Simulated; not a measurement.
**What other settings do to the phonons of CdF2 monolayer (1T)**

Which inputs matter for the phonons of CdF2 monolayer (1T), and which break the run?

Calculated with an electronic-structure code; DFT LDA, scalar-relativistic, plane waves, PAW; PAW set soft_1.

### Step 1. Set-up

The cell holds 3 atoms: 1 Cd and 2 F. Its edges and angles: a = 3.440 Å, b = 3.440 Å, c = 27.600 Å, α = 90.0°, β = 90.0°, γ = 120.0°. It derives from CdF2. Vacuum lies along c.

### Step 2. Modes at Γ

The cell comes from relaxations at this level that are not shown. The zone centre comes first: it holds the modes that light can see, as far as symmetry allows. The response to a homogeneous field gives the Born charges and the dielectric tensor, and its change with displacement the Raman tensors.

Contents of input.yaml:

```yaml
crystal:
  lattice:
    - [3.4401914219, 0.0, 0.0]
    - [-1.7200957109, 2.9792931652, 0.0]
    - [0.0, 0.0, 27.6]
  atoms:
    - { symbol: Cd, position: [0.0, 0.0, 0.3623188406] }
    - { symbol: F, position: [0.3333333333, 0.6666666667, 0.3975732755] }
    - { symbol: F, position: [0.6666666667, 0.3333333333, 0.3270644057] }
  periodic: [true, true, false]
kpoints:
  mp_grid: { grid: [12, 12, 1] }
hamiltonian:
  xc: lda
  pseudopotentials: { kind: paw, paw: { folder: soft_1 }, xc_functional: pbe }
scf:
  occupations: { method: fixed }
output:
  eigenvalues: true
phonons:
  method: dfpt
  dielectric: true
  raman: true
```

Command:

```sh
> dft run input.yaml --threads 4 --pin off --max-ram 16384MiB --backend cpu --events-out ev --progress --plain --runs-dir out
```

Numbers of over 12 decimals in the logs are rounded to 6 here.

Output:

```text
Warning: phonons.dielectric: true without phonons.rigid_motions: the static dielectric tensor ε⁰ will be withheld (ε∞, Z* and the rows of modes are given); for a crystal or a slab, whose only rigid motions are the translations, set phonons.rigid_motions: translations
Warning: crystal.symmetry: narrowed to the stabiliser of the run's FFT grids — unitary ops 12 → 6. A phonons.method: dfpt run fills in the rows of the dynamical matrix that it does not solve by its symmetry operations, which is exact only for operations that map its FFT grids onto themselves: filled in by any other, the frequencies could depend on the order in which like atoms are typed, or, by more than the grids' own error, on where the crystal sits among the grids' points. Excluded: 6 operations. The run can therefore solve more perturbations, solve them on more k-points, or both, and cost more. [rest of the remark cut]
Engine: dft, aarch64-unknown-linux-gnu
Pseudopotentials: kind: paw
Pseudopotential: Cd, paw, valence charge 20, recommended cutoff 420 eV (normal), soft_1/Cd.paw
Pseudopotential: F, paw, valence charge 7, recommended cutoff 420 eV (normal), soft_1/F.paw
Functional definition: SPW92
  exchange = slater_x
  correlation = pw_c
Crystal: 3 atoms, lattice volume = 282.882 Å³
Basis set: ecut = 420 eV, 5529 PW (Γ), exchange–correlation on 48×48×384 points (8 copies of the dense FFT grid, shifted against one another)
Bands: 21, of which v1, the nominal top of the filled ones, is band 17 counted from 1 (16 counted from 0)
Symmetry: 12 space group operations
k-points: 43 of 144 (irreducible under 2 space group operations, time reversal used)
Non-local potential: Cd, projectors of the file, l = 0: 3, l = 1: 2, l = 2: 2, l = 3: 1
Non-local potential: F, projectors of the file, l = 0: 2, l = 1: 2, l = 2: 1
PAW form: soft (Blöchl's): semilocal exchange-correlation on the pseudo side does not see the compensation charge
PAW frozen core: Cd, regenerated for the run's functional, and the local potential with it (the file was generated under x = pbe(κ = 0.804, μ = 0.219515), c = pbe(β = 0.066725))
PAW frozen core: F, regenerated for the run's functional, and the local potential with it (the file was generated under x = pbe(κ = 0.804, μ = 0.219515), c = pbe(β = 0.066725))
PAW one-centre angular grid: Cd, 590 points (default); XC on 64 Gauss nodes
PAW one-centre angular grid: F, 110 points (default); XC on 64 Gauss nodes
Initial density: superposition of atomic densities (neutral atoms: chi_scale 0, normalization atom)
Initial wavefunctions: pseudopotential atomic-orbital guess
Functional: x = slater, c = lda
SCF iter   1: F=—  HF=-9707.372271 eV  |F-HF|=—  |Δ(HF+E_count)|=         —  Δρ=4.01e-2  dr2=4.58e0  ethr=3.10e-3  ⟨swp⟩=6.9  Hψ=4457  notcnv=0  defer=70
preconditioner: auto → none  [insulator: Δε(μ)=4.447 eV  Ē_g=15.367 eV  n_scr=16 (ndim 8)  ℏωp=11.3 eV  f_vac=0.825  ε∞_Penn≈1.5]
SCF iter   2: F=—  HF=-9706.351814 eV  |F-HF|=—  |Δ(HF+E_count)|=    1.02e0  Δρ=3.30e-2  dr2=1.45e0  ethr=3.10e-3  ⟨swp⟩=4.2  Hψ=2375  notcnv=0  defer=86
SCF iter   3: F=—  HF=-9705.940771 eV  |F-HF|=—  |Δ(HF+E_count)|=   4.11e-1  Δρ=6.21e-3  dr2=7.14e-2  ethr=3.10e-3  ⟨swp⟩=3.0  Hψ=2207  notcnv=0  defer=79
SCF iter   4: F=—  HF=-9705.915984 eV  |F-HF|=—  |Δ(HF+E_count)|=   2.48e-2  Δρ=1.03e-3  dr2=1.81e-3  ethr=2.10e-4  ⟨swp⟩=4.2  Hψ=2332  notcnv=0  defer=86
SCF iter   5: F=—  HF=-9705.915564 eV  |F-HF|=—  |Δ(HF+E_count)|=   4.20e-4  Δρ=1.32e-4  dr2=1.83e-5  ethr=5.33e-6  ⟨swp⟩=3.2  Hψ=1912  notcnv=0  defer=86
SCF iter   6: F=—  HF=-9705.915568 eV  |F-HF|=—  |Δ(HF+E_count)|=   4.27e-6  Δρ=2.82e-5  dr2=2.70e-6  ethr=5.37e-8  ⟨swp⟩=3.4  Hψ=2116  notcnv=0  defer=86
SCF iter   7: F=—  HF=-9705.915560 eV  |F-HF|=—  |Δ(HF+E_count)|=   8.66e-6  Δρ=1.23e-5  dr2=2.99e-7  ethr=7.93e-9  ⟨swp⟩=3.2  Hψ=1882  notcnv=0  defer=85
SCF iter   8: F=—  HF=-9705.915559 eV  |F-HF|=—  |Δ(HF+E_count)|=   8.50e-8  Δρ=1.80e-6  dr2=6.08e-9  ethr=8.80e-10  ⟨swp⟩=3.3  Hψ=1865  notcnv=0  defer=85
SCF iter   9: F=-9705.915559 eV  HF=-9705.915559 eV  |F-HF|=5.28e-11  |Δ(HF+E_count)|=  3.82e-10  Δρ=1.86e-7  dr2=3.42e-11  ethr=1.00e-12  ⟨swp⟩=19.7  Hψ=9899  notcnv=0
SCF 1 converged in 9 iterations: F = -9705.915559 eV  dr2 = 3.42e-11
  greatest PAW one-centre occupation: 1.000 electrons in one spin orbital (limit 2), on the Cd atom at site 0 (counted from 0), in its partial waves of l = 0
DFPT response loops at Γ: preconditioner auto → none (the input reference at scf.mixing.eps_inf says where Resta's filter doesn't serve); β = 0.50; Broyden in place of MSR1
── the response to a field inside a basis, on 12×12×1 k-points: an SCF that follows is theirs, and a resumed run solves both again ──
Bands: 18, of which v1, the nominal top of the filled ones, is band 17 counted from 1 (16 counted from 0)
k-points: 42 of 144 (irreducible under 2 space group operations, time reversal used)
Initial density: handed on by an earlier stage of this run
Initial wavefunctions: pseudopotential atomic-orbital guess (no wavefunctions were taken with the density)
Eigensolver: Dense (42 Hₖ)
SCF iter   1: F=—  HF=-9705.910047 eV  |F-HF|=—  |Δ(HF+E_count)|=         —  Δρ=2.10e-4  dr2=2.42e-5  ethr=1.00e-1
preconditioner: auto → none  [insulator: Δε(μ)=3.861 eV  Ē_g=12.165 eV  n_scr=16 (ndim 8)  ℏωp=11.3 eV  f_vac=0.835  ε∞_Penn≈1.9]
SCF iter   2: F=—  HF=-9705.910041 eV  |F-HF|=—  |Δ(HF+E_count)|=   6.70e-6  Δρ=8.00e-5  dr2=9.39e-6  ethr=7.11e-8
SCF iter   3: F=—  HF=-9705.910039 eV  |F-HF|=—  |Δ(HF+E_count)|=   1.33e-6  Δρ=5.36e-5  dr2=2.25e-6  ethr=2.76e-8
SCF iter   4: F=—  HF=-9705.910039 eV  |F-HF|=—  |Δ(HF+E_count)|=   6.31e-7  Δρ=3.87e-6  dr2=1.37e-8  ethr=6.61e-9
SCF iter   5: F=—  HF=-9705.910039 eV  |F-HF|=—  |Δ(HF+E_count)|=   3.91e-9  Δρ=9.42e-7  dr2=1.35e-9  ethr=4.02e-11
SCF iter   6: F=-9705.910039 eV  HF=-9705.910039 eV  |F-HF|=1.46e-11  |Δ(HF+E_count)|=  3.87e-10  Δρ=1.29e-7  dr2=2.72e-11  ethr=3.98e-12
SCF 1 converged in 6 iterations: F = -9705.910039 eV  dr2 = 2.72e-11
DFPT response loops at Γ: mixed as the last ones told, above
DFPT response loops at Γ: mixed as the last ones told, above
DFPT response loops at Γ: mixed as the last ones told, above
SCF converged after 9 iterations
Free energy (F): -9705.915559 eV
Harris-Foulkes:  -9705.915559 eV  (|F-HF|=5.28e-11)
Internal energy: -9705.915559 eV  (E = F + TS)
E sigma→0 (E₀):  -9705.915559 eV
Fermi energy:    -8.879477 eV
--- Per-component energies (eV) ---
  E_band       = -1002.394583
  E_kinetic    = 833.305893
  E_local      = -65719.030627  (includes V_loc(G=0)·N_el)
  E_nonlocal   = 309.740466
  E_hartree    = 32336.345780
  E_xc         = -304.633696
  E_vxc        = -389.056567  (∫ρ·V_xc dr)
  E_paw        = -4349.447823  (= ΣΔE_a)
  E_vpaw       = -710.046554  (= ΣTr[D̂ρ^β])
  E_aug_tail   = 0.001515  (compensation charges beyond the density's cutoff)
  E_ewald      = 27186.809860
  E_core_change = 0.993073  (= ΣΔE_core)
  E_smearing   = -0.000000  (= −TS)
  E_closure    = -0.000000  (closes the sum)
  Σ components = -9705.915559   (vs F -9705.915559, Δ=0.00e0)
--- Band table (eV; the first three rows and the last of 43) ---
  k-point 0: bands = [... 13 lower, -10.4892, -10.1349, -8.8795, -8.8795, -5.0794, -1.7604 (-1.7604°), -0.0480, 0.1883]
  k-point 1: bands = [... 13 lower, -10.3834, -10.0942, -8.9978, -8.9046, -4.8664, -1.6095 (-1.6095°), 0.0627, 0.3105]
  k-point 2: bands = [... 13 lower, -10.3899, -9.9985, -9.2911, -8.9571, -4.2859, -1.1934 (-1.1934°), 0.3919, 0.6741]
  k-point 42: bands = [... 13 lower, -11.0001, -10.3946, -9.3944, -9.2456, -1.4417, 1.1990 (1.1990°), 1.6753, 3.0613]
  ° read free of the cell's end (the report's vacuum.weakly_bound_levels)
--- Phonons (Γ-DFPT): 6 representative perturbations + reference, on 43 of 144 k-points (Σ response iterations 27) ---
  ASR residual: 1.578e-4 → 0.000e0 eV/Å²; symmetrization residual: 8.664e-6 eV/Å²
  The last average, over the group as it would stand without the narrowing to the FFT grids, took up to 2.543e-6 eV/Å² of the zone centre's force constants
  ASR residual per site (eV/Å²): 1.30e-5 1.55e-4 1.58e-4
  Γ frequencies (cm⁻¹): 0.00 0.00 0.00 257.44 257.44 294.99 294.99 310.16 324.77
  ε∞ (high-frequency dielectric tensor):
        1.274147    -0.000000     0.000000
       -0.000000     1.274147     0.000000
        0.000000     0.000000     1.085256
  α∞ (the layer's polarisability for a field applied outside it; Å, Gaussian; ε∞ is over the cell's 27.600 Å):
        0.602119    -0.000000     0.000000
       -0.000000     0.602119     0.000000
        0.000000     0.000000     0.187251
  ε⁰ (static dielectric tensor): not given — the deck does not say what the cell's rigid motions are, and on a molecule in a box or a wire the rigid rotations would enter the sum over the modes at Γ. For a crystal or a slab, whose only rigid motions are the translations, set phonons.rigid_motions: translations.
  Born effective charges Z* (e; rows j = field, columns β = displacement):
    site 0:
         2.54722   -0.00000    0.00000
        -0.00000    2.54722    0.00000
         0.00000    0.00000    0.71512
    site 1:
        -1.27361    0.00000   -0.00000
         0.00000   -1.27361   -0.00000
        -0.00000   -0.00000   -0.35756
    site 2:
        -1.27361    0.00000   -0.00000
         0.00000   -1.27361   -0.00000
        -0.00000   -0.00000   -0.35756
  Z* charge neutrality: 6.270e-5 e pre-enforcement
  k-mesh period / interband length: 27.6 Å / 0.69 Å = 40.27 at k = (0.0000, 0.0000, 0.0000), direct gap 3.800 eV — 14 or more, which is no proof of convergence; an axis of the mesh has one division: compare the results on two meshes, or along an axis of vacuum in a longer cell
  Raman tensors (in the event stream and the table raman_tensors.tsv): an entry may err by 6.8e-3 Å², one of the second-order susceptibility by 4.1e-21 pm/V (basis, points and sum rule); their sum over the sites missed zero by 1.110e-16 Å² ahead of its enforcement
  optical modes at Γ without the LO–TO term, one row a degenerate level:
      ω (cm⁻¹)  modes    IR ((D/Å)²/amu)  static Raman (Å⁴/amu)  depolarisation
        257.44      2             0.0000                 2.5336           0.750
        294.99      2            10.5423                 0.0000               —
        310.16      1             0.0000                 5.6353           0.050
        324.77      1             0.4155                 0.0000               —
```

Wall time 3.9 min (4 threads of Arm Neoverse V1, shared host); peak memory 1.8 GiB.

Numbers from this step:

- gap on the k-mesh: 3.800 eV
- sum-rule residual before enforcement: 1.58e-4 eV/Å²
- miss of the charge sum rule: 6.27e-5 e
- point group: -3m
- area per atom: 3.416 Å²
- highest optical mode at the zone centre (no LO-TO term): 324.8 cm⁻¹
- lowest optical zone-centre mode: 257.4 cm⁻¹
- largest Born charge (third of the trace): 1.936 e

Without the LO-TO term. Patterns of degenerate modes are one choice out of their space. The modes at Γ (shares of kinetic energy by element, %):

```csv
mode,frequency (cm⁻¹),symmetry,Cd %,F %
1,0.0,acoustic,75,25
2,0.0,acoustic,75,25
3,0.0,acoustic,75,25
4,257.4,Eg,0,100
5,257.4,Eg,0,100
6,295.0,Eu,25,75
7,295.0,Eu,25,75
8,310.2,A1g,0,100
9,324.8,A2u,25,75
```

Displacements in mode 4 (257.4 cm⁻¹), the largest set to 1:
```
Cd1  0.00  0.00  0.00
F2   0.25 -1.00  0.00
F3  -0.25  1.00  0.00
```

Displacements in mode 9 (324.8 cm⁻¹), the largest set to 1:
```
Cd1  0.00  0.00 -0.34
F2   0.00  0.00  1.00
F3   0.00  0.00  1.00
```

Before it was imposed, the acoustic sum rule was missed by 1.6e-4 eV/Å² and the charge sum rule by 6.3e-5 e. Small misses are needed for a sound result but don't prove that mesh and cutoff are converged. The lowest optical mode is real, 257 cm⁻¹.

### Step 3. Phonons on a q mesh

Stability and thermal properties need the whole zone. Linear response on a 6×6×1 q mesh gives force constants as far as a supercell of that size would, and the tensors from the zone-centre run are typed in so that the long-range dipole term is interpolated apart.

input.yaml, the sections that differ from step 2:

```yaml
phonons:
  method: dfpt
  qmesh: [6, 6, 1]
  temperatures: { t_max: 1000, t_step: 50 }
  qpath:
    path:
      - [0.0, 0.0, 0.0]
      - [0.5, 0.0, 0.0]
      - [0.33333333, 0.33333333, 0.0]
      - [0.0, 0.0, 0.0]
    npoints: 10
  isolated: true
  non_analytic_term:
    high_frequency_dielectric_tensor: [[1.2741, 0.0, 0.0], [0.0, 1.2741, 0.0], [0.0, 0.0, 1.0853]]
    born_effective_charges:
      - { species: Cd, tensor: [[2.5472, 0.0, 0.0], [0.0, 2.5472, 0.0], [0.0, 0.0, 0.7151]] }
      - { species: F, tensor: [[-1.2736, 0.0, 0.0], [0.0, -1.2736, 0.0], [0.0, 0.0, -0.3576]] }
      - { species: F, tensor: [[-1.2736, 0.0, 0.0], [0.0, -1.2736, 0.0], [0.0, 0.0, -0.3576]] }
    source: "zone-centre run at this cell"
# crystal, kpoints, hamiltonian, scf, output: as in step 2
```

Output:

```text
Warning: phonons: the dynamical matrix that this run interpolates holds no multipole term above the dipole-dipole one, and a site of this crystal is no centre of inversion, so its interpolated transverse optical and acoustic branches and sound speeds can stay off near Gamma, and the density of states and the thermodynamics with them. What a run solves at a wave vector of phonons.qpoints, Gamma apart, where the deck admits one, is free of this, and under fd what a larger phonons.supercell samples
[...]
Crystal: 3 atoms, lattice volume = 282.882 Å³
Basis set: ecut = 420 eV, 5529 PW (Γ), exchange–correlation on 48×48×384 points (8 copies of the dense FFT grid, shifted against one another)
Bands: 21, of which v1, the nominal top of the filled ones, is band 17 counted from 1 (16 counted from 0)
Symmetry: 12 space group operations
k-points: 19 of 144 (irreducible under 6 space group operations, time reversal used)
[...]
SCF iter   1: F=—  HF=-9707.372596 eV  |F-HF|=—  |Δ(HF+E_count)|=         —  Δρ=4.01e-2  dr2=4.58e0  ethr=3.10e-3  ⟨swp⟩=7.0  Hψ=1961  notcnv=0  defer=31
[...]
SCF iter  10: F=-9705.915559 eV  HF=-9705.915559 eV  |F-HF|=1.27e-11  |Δ(HF+E_count)|=  1.26e-10  Δρ=2.51e-8  dr2=1.47e-12  ethr=1.00e-12  ⟨swp⟩=17.7  Hψ=3771  notcnv=0
SCF 1 converged in 10 iterations: F = -9705.915559 eV  dr2 = 1.47e-12
[...]
NSCF: frozen V_eff on 19 k-points
[...]
DFPT response loops at q = (0, 0, 0) (fractional): preconditioner auto → none (the input reference at scf.mixing.eps_inf says where Resta's filter doesn't serve); β = 0.50; Broyden in place of MSR1
[...]
SCF converged after 10 iterations
Free energy (F): -9705.915559 eV
[...]
Internal energy: -9705.915559 eV  (E = F + TS)
E sigma→0 (E₀):  -9705.915559 eV
Fermi energy:    -8.879472 eV
[...]
--- Band table (eV; the first three rows and the last of 19) ---
  k-point 0: bands = [... 13 lower, -10.4892, -10.1348, -8.8795, -8.8795, -5.0794, -1.7604 (-1.7604°), -0.0480, 0.1883]
  k-point 1: bands = [... 13 lower, -10.3834, -10.0942, -8.9978, -8.9046, -4.8664, -1.6095 (-1.6095°), 0.0627, 0.3105]
  k-point 2: bands = [... 13 lower, -10.3899, -9.9985, -9.2911, -8.9570, -4.2859, -1.1934 (-1.1934°), 0.3919, 0.6741]
  k-point 18: bands = [... 13 lower, -10.9779, -10.8678, -9.3274, -9.3274, -0.7451, 2.0526, 2.2500, 2.2500]
  ° read free of the cell's end (the report's vacuum.weakly_bound_levels)
--- Phonons (Γ-DFPT): 6 representative perturbations + reference (Σ response iterations 25) ---
  ASR residual: 7.229e-5 → 0.000e0 eV/Å²; symmetrization residual: 1.669e-5 eV/Å²
[...]
ASR residual per site (eV/Å²): 2.95e-5 7.19e-5 7.23e-5
  Γ frequencies (cm⁻¹): 0.00 0.00 0.00 257.44 257.44 294.99 294.99 310.16 324.77
--- Phonons (arbitrary-q DFPT): 7 irreducible q on the 6×6×1 mesh ---
  q = [0.0000, 0.0000, 0.0000] (star 1, of the zone-centre solve; hermiticity 3.03e-6, symmetrization 2.13e-10, taken by the last average 4.70e-8): -0.00 -0.00 -0.00 257.44 257.44 294.99 294.99 310.16 324.77
  q = [0.0000, 0.1667, 0.0000] (star 6, 9 solved perturbations on 78 of 144 k-point pairs; hermiticity 1.88e-6, symmetrization 1.46e-10, taken by the last average 5.95e-8): 13.47 45.04 79.20 243.83 266.08 295.67 309.47 311.50 390.36
[...]
q = [0.1667, 0.1667, 0.0000] (star 6, 6 solved perturbations in 666 linear systems a pass and spin channel, the states on 144 of 144 k-point pairs; hermiticity 5.49e-7, symmetrization 2.38e-10, taken by the last average 1.49e-7): 30.48 82.98 119.65 256.42 258.18 260.39 314.66 338.89 394.00
[...]
sum rule: each row above includes the acoustic sum rule's correction from the zone centre's row sums; it moved no ω² by more than (1.02 cm⁻¹)²
  mesh force constants: q→R imaginary residual 1.65e-18; ASR residual 7.229e-5 → 0.000e0 eV/Å²; symmetrization residual 1.776e-14 eV/Å²
  interpolated dispersion: 31 rows × 9 modes
  density of states and harmonic sums: on the 24×24×1 q-mesh, interpolated from the force constants of a 6×6×1 supercell (with the dipole–dipole term of supplied tensors)
  largest difference from the sums on the solved wave vectors: F 2.97e-2 eV, S 3.64e-5 and C_V 6.72e-6 eV/K
  zero-point energy: 0.128299 eV/cell   skipped modes (ω ≤ 0): 3   left out of the sums: 5.79e-4 of the cell's modes: C_V's classical limit lies that fraction below 3 k_B per atom; for a crystal, a wire or a layer, F and S can be off by more, and a phonons.interpolated_qmesh denser along its periods is the remedy for the sampling
```

Run time: 11 min. Hardware: 4 threads; peak memory 1.9 GiB; 42 min of CPU time.

Numbers from this step:

* sum-rule residual before enforcement: 7.23e-5 eV/Å²
* lowest frequency on the path: 0 cm⁻¹
* highest frequency on the path or at a solved wavevector: 396 cm⁻¹
* mean frequency: 229.9 cm⁻¹
* lowest mode on the q mesh (acoustic modes at Γ apart): 13.47 cm⁻¹
* zero-point energy per atom: 42.77 meV
* heat capacity at 300 K: 22.10 J/(mol atoms K)
* vibrational entropy at 300 K: 29.81 J/(mol atoms K)
* edges of the widest gap between branches, on path and mesh: 159, 220.1 cm⁻¹

Frequencies (cm⁻¹) solved at each irreducible wavevector; negative means imaginary. Frequencies by wavevector, by row:

```csv
q in reciprocal lattice units,star,mode 1,mode 2,mode 3,mode 4,mode 5,mode 6,mode 7,mode 8,mode 9
0 0 0,1,0,0,0,257.4,257.4,295,295,310.2,324.8
0 0.1667 0,6,13.5,45,79.2,243.8,266.1,295.7,309.5,311.5,390.4
0 0.3333 0,6,36.6,79.6,137.5,227.1,254.8,282.7,327.2,332.7,393.8
0 -0.5 0,3,47.2,93.2,159,220.1,240.9,283.4,340.2,341,388.6
0.1667 0.1667 0,6,30.5,83,119.7,256.4,258.2,260.4,314.7,338.9,394
0.1667 0.3333 0,12,45.4,113.2,149.8,233.9,241.8,276.8,332.5,346,389.1
0.3333 0.3333 0,2,48.6,145.2,145.2,234.1,234.1,282,341.2,341.2,387.5
```

Symmetry leaves 7 wavevectors to solve. The lowest mode among them, the acoustic zeros apart, lies at q = (0, 0.167, 0) and is real, 13.5 cm⁻¹.

### Step 4. Test: a supercell key

The change under test: a supercell key. Against the base run the input also has no typed dielectric and Born tensors, no q mesh and a cap on SCF iterations.

This step: DFT LDA, scalar-relativistic, plane waves, PAW.

input.yaml, the sections that differ from step 3:

```yaml
scf:
  occupations: { method: fixed }
  max_iter: 70
phonons:
  method: dfpt
  supercell: [2, 2, 2]
# crystal, kpoints, hamiltonian, output: as in step 3
```

Output:

```text
Error: invalid value for `phonons.supercell`: set with method: dfpt — a finite-displacement knob: the key is read under method: fd alone, which displaces atoms in that supercell; dfpt displaces nothing. How far the force constants reach is set under fd by supercell's repeats or qmesh's divisions, and under dfpt by the divisions of qmesh, the mesh of wave vectors that it solves, the costly one; without qmesh dfpt forms no density of states and no thermodynamic sums. Remove supercell
```

Elapsed: 0.03 s, on 4 threads; peak memory 0.033 GiB.

The input was rejected at the start.

The program's message: “Error: invalid value for `phonons.supercell`: set with method: dfpt — a finite-displacement knob: the key is read under method: fd alone, which displaces atoms in that supercell; dfpt displaces nothin …”

The fault put into the input: a supercell asked of linear response.

[end of part 1 of 2]

[Logs are printed without paths, hosts, clocks, repeated set-up lines and the standing remarks that a program may print on its own settings, such as how far it seeks lower states.]

[Hosts, paths, dates, database ids (printed as entryN), source tags and the programs' standing remarks are cut or masked in the printed files.]
